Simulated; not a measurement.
# Ru(0001) / 4.5 Å / 7 layers Rh(111) / 5.5 Å / Ru(0001) under bias, part 2 of 2

Wanted: I(V), the biased transmission and the potential profile of Ru(0001) / 4.5 Å / 7 layers Rh(111) / 5.5 Å / Ru(0001).

unnamed code; plane-wave DFT, PBE, PAW files; density and current solved under bias between two reservoirs (Landauer), atoms on ideal sites; PAW set soft_1.

So far. Step 2 (With a voltage probe of 100 meV): The biased cycles converged, and the potential of a lead differs from one period to the next by at most 67 meV, more than the few hundredths of an eV wanted.

## (3) Coherent transport alone

The probe is taken away, which leaves coherent transport: elastic scattering and the film's resonances stay, the loss of phase and energy in the film goes, and states bound in the film are filled by rule, by the side they lie on.

Contents of input.yaml:

```yaml
crystal:
  lattice:
    - [2.7058, 0.0, 0.0]
    - [-1.3529, 2.3432915376, 0.0]
    - [0.0, 0.0, 84.1140512517]
  atoms:
    - { symbol: Ru, position: [0.3333333333, 0.6666666667, 0.0832203407] }
    - { symbol: Ru, position: [0.6666666667, 0.3333333333, 0.1086732819] }
    - { symbol: Ru, position: [0.3333333333, 0.6666666667, 0.1341262231] }
    - { symbol: Ru, position: [0.6666666667, 0.3333333333, 0.1595791642] }
    - { symbol: Ru, position: [0.3333333333, 0.6666666667, 0.1850321054] }
    - { symbol: Ru, position: [0.6666666667, 0.3333333333, 0.2104850466] }
    - { symbol: Ru, position: [0.3333333333, 0.6666666667, 0.2359379878] }
    - { symbol: Ru, position: [0.6666666667, 0.3333333333, 0.261390929] }
    - { symbol: Ru, position: [0.3333333333, 0.6666666667, 0.2868438702] }
    - { symbol: Ru, position: [0.6666666667, 0.3333333333, 0.3122968114] }
    - { symbol: Ru, position: [0.3333333333, 0.6666666667, 0.3377497526] }
    - { symbol: Ru, position: [0.6666666667, 0.3333333333, 0.3632026938] }
    - { symbol: Rh, position: [0.0, 0.0, 0.4167014842] }
    - { symbol: Rh, position: [0.3333333333, 0.6666666667, 0.4424862195] }
    - { symbol: Rh, position: [0.6666666667, 0.3333333333, 0.4682709547] }
    - { symbol: Rh, position: [0.0, 0.0, 0.49405569] }
    - { symbol: Rh, position: [0.3333333333, 0.6666666667, 0.5198404252] }
    - { symbol: Rh, position: [0.6666666667, 0.3333333333, 0.5456251604] }
    - { symbol: Rh, position: [0.0, 0.0, 0.5714098957] }
    - { symbol: Ru, position: [0.6666666667, 0.3333333333, 0.6367973062] }
    - { symbol: Ru, position: [0.3333333333, 0.6666666667, 0.6622502474] }
    - { symbol: Ru, position: [0.6666666667, 0.3333333333, 0.6877031886] }
    - { symbol: Ru, position: [0.3333333333, 0.6666666667, 0.7131561298] }
    - { symbol: Ru, position: [0.6666666667, 0.3333333333, 0.738609071] }
    - { symbol: Ru, position: [0.3333333333, 0.6666666667, 0.7640620122] }
    - { symbol: Ru, position: [0.6666666667, 0.3333333333, 0.7895149534] }
    - { symbol: Ru, position: [0.3333333333, 0.6666666667, 0.8149678946] }
    - { symbol: Ru, position: [0.6666666667, 0.3333333333, 0.8404208358] }
    - { symbol: Ru, position: [0.3333333333, 0.6666666667, 0.8658737769] }
    - { symbol: Ru, position: [0.6666666667, 0.3333333333, 0.8913267181] }
    - { symbol: Ru, position: [0.3333333333, 0.6666666667, 0.9167796593] }
kpoints:
  mp_grid: { grid: [8, 8, 1] }
hamiltonian:
  xc: pbe
  pseudopotentials: { kind: paw, paw: { folder: soft_1 } }
scf:
  occupations: { method: fermi_dirac, width: 0.1 }
  max_iter: 80
output:
  current_voltage:
    leads: [[5, 7], [24, 26]]
    bias: [0.5]
    kmesh: [16, 16]
    de: 0.036
    electrode_ends: [11, 19]
  write_potential: true
  write_density: true
  volumetric_format: npy
```

Run with:

```console
$ dft run input.yaml --threads 4 --pin off --max-ram 15360MiB --backend cpu --events-out ev --progress --plain --runs-dir out
```

Numbers of over 12 decimals in the logs are rounded to 6 here.

The log of the run:

```text
[...]
Crystal: 31 atoms, lattice volume = 533.323 Å³
Basis set: ecut = 420 eV, 10535 PW (Γ)
Bands: 302, of which v1, the nominal top of the filled ones, is band 252 counted from 1 (251 counted from 0)
Symmetry: 6 space group operations
[...]
k-points: 10 of 64 (time reversal used)
[...]
SCF iter   1: F=—  HF=-185923.713525 eV  |F-HF|=—  |Δ(HF+E_count)|=         —  Δρ=1.06e-1  dr2=5.04e2  ethr=3.10e-3  ⟨swp⟩=6.8  Hψ=10908  notcnv=0  defer=20
[...]
SCF iter  13: F=-185904.963785 eV  HF=-185904.963785 eV  |F-HF|=1.08e-8  |Δ(HF+E_count)|=   1.31e-8  Δρ=7.39e-7  dr2=1.30e-8  ethr=1.99e-11  ⟨swp⟩=8.6  Hψ=7093  notcnv=0
SCF 1 converged in 13 iterations: F = -185904.963785 eV  dr2 = 1.30e-8
[...]
bias +0 V, iteration  1: dr2 4.07e-1 eV, mean Fermi level 17.2513 eV
bias +0 V, iteration  2: dr2 1.35e-2 eV, mean Fermi level 17.2533 eV
bias +0 V, iteration  3: dr2 2.55e-3 eV, mean Fermi level 17.2537 eV
bias +0 V, iteration  4: dr2 3.62e-4 eV, mean Fermi level 17.2541 eV
bias +0 V, iteration  5: dr2 1.40e-5 eV, mean Fermi level 17.2543 eV
bias +0 V, iteration  6: dr2 1.29e-6 eV, mean Fermi level 17.2543 eV
bias +0 V, iteration  7: dr2 1.73e-7 eV, mean Fermi level 17.2544 eV
bias +0 V, iteration  8: dr2 1.57e-8 eV, mean Fermi level 17.2544 eV
bias +0.5 V, iteration  1: dr2 1.66e3 eV, mean Fermi level 17.1880 eV
bias +0.5 V, iteration  2: dr2 2.10e2 eV, mean Fermi level 17.2011 eV
bias +0.5 V, iteration  3: dr2 1.32e1 eV, mean Fermi level 17.2059 eV
bias +0.5 V, iteration  4: dr2 1.43e-1 eV, mean Fermi level 17.2094 eV
bias +0.5 V, iteration  5: dr2 1.07e-2 eV, mean Fermi level 17.2102 eV
bias +0.5 V, iteration  6: dr2 1.72e-4 eV, mean Fermi level 17.2100 eV
bias +0.5 V, iteration  7: dr2 2.71e-5 eV, mean Fermi level 17.2098 eV
bias +0.5 V, iteration  8: dr2 3.00e-6 eV, mean Fermi level 17.2098 eV
bias +0.5 V, iteration  9: dr2 9.05e-7 eV, mean Fermi level 17.2098 eV
bias +0.5 V, iteration 10: dr2 2.70e-7 eV, mean Fermi level 17.2098 eV
bias +0.5 V, iteration 11: dr2 2.58e-8 eV, mean Fermi level 17.2098 eV
transmission: 228 of 2280 steps passed
transmission: 456 of 2280 steps passed
[...]
transmission: 2280 of 2280 steps passed
[...]
SCF converged after 13 iterations
Free energy (F): -185904.963785 eV
[...]
Internal energy: -185903.852028 eV  (E = F + TS)
E sigma→0 (E₀):  -185904.407906 eV
Entropy (-TS):   -1.111757 eV (-35.863 meV/atom)
Fermi energy:    17.246703 eV
[...]
--- Band table (eV; the first three rows and the last of 10) ---
  k-point 0: bands = [... 248 lower, 16.2470, 16.2470, 16.2480, 16.2480, 16.3147, 16.3147, 16.5799, 16.5825, ... 46 higher]
  k-point 1: bands = [... 248 lower, 15.8845, 15.9807, 16.0900, 16.1397, 16.1411, 16.1472, 16.2066, 16.2510, ... 46 higher]
  k-point 2: bands = [... 248 lower, 16.5311, 16.5316, 16.5562, 16.6229, 16.6374, 16.6679, 16.6789, 16.7105, ... 46 higher]
  k-point 9: bands = [... 248 lower, 17.7080, 17.7594, 17.7851, 17.9064, 17.9091, 17.9210, 17.9231, 18.1682, ... 46 higher]
--- Current–voltage curve ---
[...]
electrodes : end at 30.55 and 53.56 Å
  density    : 534 bands, filled at a thermal energy of 1.000e-1 eV; current at 300 K
[...]
At 0 V the conductance is 1.5080e-6 S, 2.3784e13 S/m².
  At 0.5 V, more electrons lie in bound states, which couple to no lead and are filled by their side, than have moved since 0 V: before a thin film that holds them the field can be low. See output.current_voltage.electrode_ends.
```

It took 16 min on 4 threads of Arm Neoverse V1, shared host; peak memory 6.1 GiB.

Numbers from this step:

```yaml
conductance_at_0_v: 2.38e13 S/m²
conductance_at_0_v_per_cell: 0.01946 G₀
current_at_0p5_v: 1.10e-6 A
voltage_drop_at_0p5_v: 0.4913 V
i_v_at_the_lowest_positive_bias_per_cell: 0.02851 G₀
```

Cell area 6.340 Å². The current through one cell, I by bias:

| bias (V) | current through one cell, I (μA) |
| --- | --- |
| 0.000 | 0 |
| 0.500 | 1.10 |

Curves for up to five of the biases; the window between the two Fermi levels is ±V/2. Table of transmission per spin, zone mean by energy, zero at the mean Fermi level; read off at these points:

| energy (eV) | 0 V | 0.5 V |
| --- | --- | --- |
| -0.540 | - | 0.0138 |
| -0.504 | - | 0.0133 |
| -0.468 | - | 0.0395 |
| -0.432 | - | 0.0340 |
| -0.396 | - | 0.0199 |
| -0.360 | - | 0.0241 |
| -0.324 | - | 0.0322 |
| -0.288 | 0.0429 | 0.0390 |
| -0.252 | 0.0408 | 0.0390 |
| -0.216 | 0.0562 | 0.0321 |
| -0.180 | 0.0367 | 0.0438 |
| -0.144 | 0.0224 | 0.0462 |
| -0.108 | 0.0426 | 0.0247 |
| -0.072 | 0.0211 | 0.0369 |
| -0.036 | 0.0205 | 0.0183 |
| 0.000 | 0.0270 | 0.0320 |
| 0.036 | 0.0125 | 0.0252 |
| 0.072 | 0.0163 | 0.0264 |
| 0.108 | 0.0333 | 0.0318 |
| 0.144 | 0.0315 | 0.0205 |
| 0.180 | 0.0397 | 0.0189 |
| 0.216 | 0.0218 | 0.0271 |
| 0.252 | 0.0399 | 0.0116 |
| 0.288 | 0.0263 | 0.0117 |
| 0.324 | - | 0.0249 |
| 0.360 | - | 0.0205 |
| 0.396 | - | 0.0198 |
| 0.432 | - | 0.00944 |
| 0.468 | - | 0.0741 |
| 0.504 | - | 0.0143 |
| 0.540 | - | 0.0128 |

Table of open channels of the leads at 0 V, zone mean by energy, zero at the Fermi level:

| energy (eV) | channels left | channels right |
| --- | --- | --- |
| -0.288 | 1.5 | 1.5 |
| -0.252 | 1.5 | 1.5 |
| -0.216 | 1.5 | 1.5 |
| -0.180 | 1.55 | 1.55 |
| -0.144 | 1.45 | 1.45 |
| -0.108 | 1.45 | 1.45 |
| -0.072 | 1.45 | 1.45 |
| -0.036 | 1.48 | 1.48 |
| 0.000 | 1.48 | 1.48 |
| 0.036 | 1.31 | 1.31 |
| 0.072 | 1.31 | 1.31 |
| 0.108 | 1.34 | 1.34 |
| 0.144 | 1.29 | 1.29 |
| 0.180 | 1.34 | 1.34 |
| 0.216 | 1.48 | 1.48 |
| 0.252 | 1.48 | 1.48 |
| 0.288 | 1.48 | 1.48 |

Table of Hartree potential energy less that at 0 V, planar mean, 0.5 V by z:

z (Å), Hartree potential energy less that at 0 V, planar mean, 0.5 V (eV) and a bar from the least value:
```
        2      0.050 #####################
        4      0.145 ##########################
        6      0.207 ##############################
        8      0.206 ##############################
       10      0.206 ##############################
       12      0.205 ##############################
       14      0.204 ##############################
       16      0.204 ##############################
       18      0.202 ##############################
       20      0.202 ##############################
       22      0.201 ##############################
       24      0.201 ##############################
       26      0.201 ##############################
       28      0.200 ##############################
       30      0.201 ##############################
       32      0.190 #############################
       34      0.152 ###########################
       36      0.169 ############################
       38      0.172 ############################
       40      0.179 ############################
       42      0.185 #############################
       44      0.186 #############################
       46      0.190 #############################
       48      0.178 ############################
       50      0.060 #####################
       52     -0.258 ##
       54     -0.291 
       56     -0.292 
       58     -0.291 
       60     -0.291 
       62     -0.291 
       64     -0.290 
       66     -0.291 
       68     -0.292 
       70     -0.293 
       72     -0.294 
       74     -0.294 
       76     -0.294 
       78     -0.296 
       80     -0.241 ###
       82     -0.148 #########
       84     -0.051 ###############
```

The conductance at 0 V is 2.4e13 S/m², 21 % under the 3.0e13 S/m² of the last finished run.

## (4) Results

```
conductance at 0 V, with the probe       : 3.0e13 S/m²
current density at 0.5 V, with the probe : 2.02e13 A/m²
voltage drop at 0.5 V, with the probe    : 0.485 V
```

In words: With the voltage probe the junction passes 2.0e13 A/m² at 0.5 V and has a conductance of 3.0e13 S/m² at 0 V. With 0.025 G0 per surface cell the junction is in the tunnelling regime. 97.1 % of the bias falls between the cuts in the two leads at 0.5 V, the rest at the reservoirs. The conductance at 0 V is 0.74 times I/V at 0.5 V: with the probe the transmission lists the coherent part alone, so this isn't traced here. The leads' potential fails to repeat by up to 67 meV, more than the few hundredths of an eV wanted. On every other k-point the current with the probe differs by up to 29 % (at 0.5 V), so the mesh isn't converged. On every other k-point the current without the probe differs by up to 23 % (at 0.5 V), so the mesh isn't converged. With the voltage probe the current at 0.5 V is 1.16 times that of coherent transport alone, a difference no larger than the currents' own change on the half mesh. Rh(111) is stretched by 0.62 % in plane to fit Ru(0001), at its own atomic volume.

[Logs are printed without paths, hosts, clocks, repeated set-up lines and the standing remarks that a program may print on its own settings, such as how far it seeks lower states.]

[Hosts, paths, dates, database ids (printed as entryN), source tags and the programs' standing remarks are cut or masked in the printed files.]
